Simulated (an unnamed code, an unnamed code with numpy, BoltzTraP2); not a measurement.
# HgGeS2 (invented, CuAu-ordered zincblende type): deformation potentials from strained cells, part 2 of 2

What does a small strain do to the gap and valleys of HgGeS2 (invented, CuAu-ordered zincblende type)? The cell was relaxed beforehand at this level; its volume lies 40.5 % over that of the starting entry.

unnamed code; DFT PBE, scalar-relativistic, plane waves, PAW.

So far. Step 5 (Strained cell: uniform, -0.5 %): The pressure is 0.72 GPa.

## (8) Strained cell: along z, +0.5 % (continued)

From the run's Fermi level; bands 1 to 23 are filled. Levels at the listed points:

```csv
k1,k2,k3,band 21 (eV),band 22 (eV),band 23 (eV),band 24 (eV),band 25 (eV),band 26 (eV)
0,0.5,0.5,-2.147,-1.967,-1.92,0.0371,2.542,2.808
0.5,0,0.5,-2.147,-1.967,-1.92,0.0371,2.542,2.808
0,0,0.5,-2.229,-2.229,-0.6742,0.3798,1.406,2.939
0.5,0.5,0.5,-3.824,-3.411,-0.0362,2.413,2.413,2.667
```

## (9) Strained cell: along z, -0.5 %

The same strain reversed: the difference of the two runs gives the linear term.

The cell differs from the one that the last finished run ended in (c 6.029 → 5.969 Å).

input.yaml

```yaml
crystal:
  lattice:
    - [4.2982356859, 0.0, 0.0]
    - [0.0, 4.2982356859, 0.0]
    - [0.0, 0.0, 5.9691230153]
  atoms:
    - { symbol: Hg, position: [0.0, 0.0, 0.0] }
    - { symbol: Ge, position: [0.5, 0.5, 0.5] }
    - { symbol: S, position: [0.0, 0.5, 0.2455688788] }
    - { symbol: S, position: [0.5, 0.0, 0.7544311212] }
kpoints:
  mp_grid: { grid: [6, 6, 6] }
hamiltonian:
  xc: pbe
scf:
  occupations: { method: gaussian, width: 0.01 }
  n_extra_bands: 7
output:
  forces: true
  stress: true
  eigenvalues: true
  eigenstates:
    kpoints: [[0.0, 0.5, 0.5], [0.5, 0.0, 0.5], [0.0, 0.0, 0.5], [0.5, 0.5, 0.5]]
  write_potential: true
  volumetric_format: npy
relax:
  adjacent_minimum: "off"
  f_tol: 0.002
  max_steps: 30
```

Command:

```
> dft run input.yaml --threads 2 --pin off --max-ram 5120MiB --backend cpu --events-out ev --progress --plain --runs-dir out
```

Numbers of over 12 decimals in the logs are rounded to 6 here.

The program printed:

```text
[...]
Crystal: 4 atoms, lattice volume = 110.279 Å³
Basis set: ecut = 420 eV, 2147 PW (Γ), exchange–correlation on 60×60×80 points (8 copies of the dense FFT grid, shifted against one another)
Bands: 30, of which v1, the nominal top of the filled ones, is band 23 counted from 1 (22 counted from 0)
Symmetry: 8 space group operations
[...]
k-point 39: bands = [... 19 lower, 2.6299, 2.6299, 3.0562, 6.5159, 8.9585, 8.9585, 9.2197, 11.1426, ... 3 higher]
--- Relaxed structure (2 steps of the walk, 2 accepted, 0 SCFs on fresh bases) ---
  F+E_penalty+E_count = -19912.72128940 eV   max|allowed force component| = 8.676e-4 eV/Å
  atoms:
    - { symbol: Hg, position: [0, 0.0, 0.0] }
    - { symbol: Ge, position: [0.5, 0.5, 0.5] }
    - { symbol: S, position: [0, 0.5, 0.245719] }
    - { symbol: S, position: [0.5, 0.0, 0.754281] }
[key lines of the parts left out:]
SCF converged after 4 iterations
Free energy (F): -19912.721289 eV
Fermi energy:    6.536750 eV
P = ⅓ Tr σ = 0.2293 GPa (2.293 kbar)
```

The job ended after 11 s (2 threads of Arm Neoverse V2, shared host; peak memory 0.42 GiB).

From the run's Fermi level; bands 1 to 23 are filled. Levels at the listed points:

```csv
k1,k2,k3,band 21 (eV),band 22 (eV),band 23 (eV),band 24 (eV),band 25 (eV),band 26 (eV)
0,0.5,0.5,-2.173,-2.013,-1.988,0.0224,2.515,2.794
0.5,0,0.5,-2.173,-2.013,-1.988,0.0224,2.515,2.794
0,0,0.5,-2.299,-2.299,-0.7117,0.3456,1.359,2.878
0.5,0.5,0.5,-3.907,-3.481,-0.0209,2.422,2.422,2.683
```

## (10) Deformation potentials

Levels of different cells share no zero. Differences between bands need none; single edges are taken against the potential at the nuclei and a deep semicore band.

This step: DFT PBE, scalar-relativistic, plane waves, PAW (unnamed code with numpy post-processing).

Numbers from this step:

| Quantity | Value |
| --- | --- |
| modulus for uniform scaling (Voigt) | 45.8 GPa |
| conduction volume potential | -3.74 eV, from the deepest semicore band |
| valence volume potential | -4.969 eV, from the deepest semicore band |
| longitudinal constants | 57.2, 57.2, 50 GPa, along x, y and z of the run's Cartesian frame, ions relaxed |
| effective acoustic potentials | 4.47, 6.27 eV, electrons and holes, as the scattering model takes them: the volume part, with a shear part where a uniaxial potential or b and d were obtained; below cubic symmetry the r.m.s. over the strain directions that were run, each counted once |
| bulk modulus | 45.6 GPa |
| volume deformation potential of the gap | 1.229 eV, dE_gap/dlnV |
| pressure coefficient of the gap | -33.6 meV/GPa |

Central differences at +-0.005; hydro per unit volume strain; mean over a degenerate set; potential at the nuclei: smooth potential under a Gaussian of 0.2 Å, mean over atoms; neither reference gives absolute potentials. Deformation, by row:

```csv
strain,band,point,kx (Å⁻¹),ky (Å⁻¹),kz (Å⁻¹),"dE/d(strain), from the electrostatic potential at the nuclei (eV)",the same from the deepest semicore band (eV),lowest branch less the mean (eV),highest branch less the mean (eV)
hydro,conduction,R,0,-0.731,-0.524,-2.424,-3.74,-,-
hydro,conduction,Z,0,0,-0.524,-1.557,-2.873,-,-
hydro,valence,A,-0.731,-0.731,-0.524,-3.653,-4.969,-,-
xx,conduction,R,0,-0.731,-0.524,-3.738,-4.884,-,-
xx,conduction,R,-0.731,0,-0.524,-0.022,-1.168,-,-
xx,conduction,Z,0,0,-0.524,-1.523,-2.669,-,-
xx,valence,A,-0.731,-0.731,-0.524,-2.131,-3.277,-,-
zz,conduction,R,0,-0.731,-0.524,-3.588,-5.238,-,-
zz,conduction,Z,0,0,-0.524,-1.643,-3.294,-,-
zz,valence,A,-0.731,-0.731,-0.524,-6.592,-8.243,-,-
```

One per cent more volume, by uniform scaling, moves the gap of 0.06 eV by +12 meV.

## (11) Summary of results

```yaml
modulus_for_uniform_scaling_voigt: 45.8 GPa
conduction_volume_potential: -3.74 eV, from the deepest semicore band
valence_volume_potential: -4.969 eV, from the deepest semicore band
longitudinal_constants: 57.2, 57.2, 50 GPa, along x, y and z of the run's Cartesian frame, ions relaxed
effective_acoustic_potentials: 4.47, 6.27 eV, electrons and holes, as the scattering model takes them: the volume part, with a shear part where a uniaxial potential or b and d were obtained; below cubic symmetry the r.m.s. over the strain directions that were run, each counted once
bulk_modulus: 45.6 GPa
volume_deformation_potential_of_the_gap: 1.229 eV, dE_gap/dlnV
pressure_coefficient_of_the_gap: -33.6 meV/GPa
```

In words: The gap changes by 1.23 eV per unit of uniform volume strain, and by -34 meV per GPa of hydrostatic pressure. Uniform shrinking of the cell narrows the gap. Pressure strains the axes unevenly, so the pressure coefficient follows from the strain along each axis and is not the volume potential over the bulk modulus. Differences between bands need no reference. Shifts of a single edge depend on the reference, and neither one used here is absolute. Spin–orbit coupling is left out, which can shift and split bands of the heavier elements. The structure was built on a prototype and is not known to exist; its stability against other structures was not tested. Below cubic symmetry pressure strains the axes unequally, so the pressure coefficient is built from the potentials along the axes and differs from −a/B.

[Launcher and loader lines and one remark on files are left out of these logs.]

[Logs are printed without paths, hosts, clocks, repeated set-up lines and the standing remarks that a program may print on its own settings, such as how far it seeks lower states.]

[Hosts, paths, dates, database ids (printed as entryN), source tags and the programs' standing remarks are cut or masked in the printed files.]
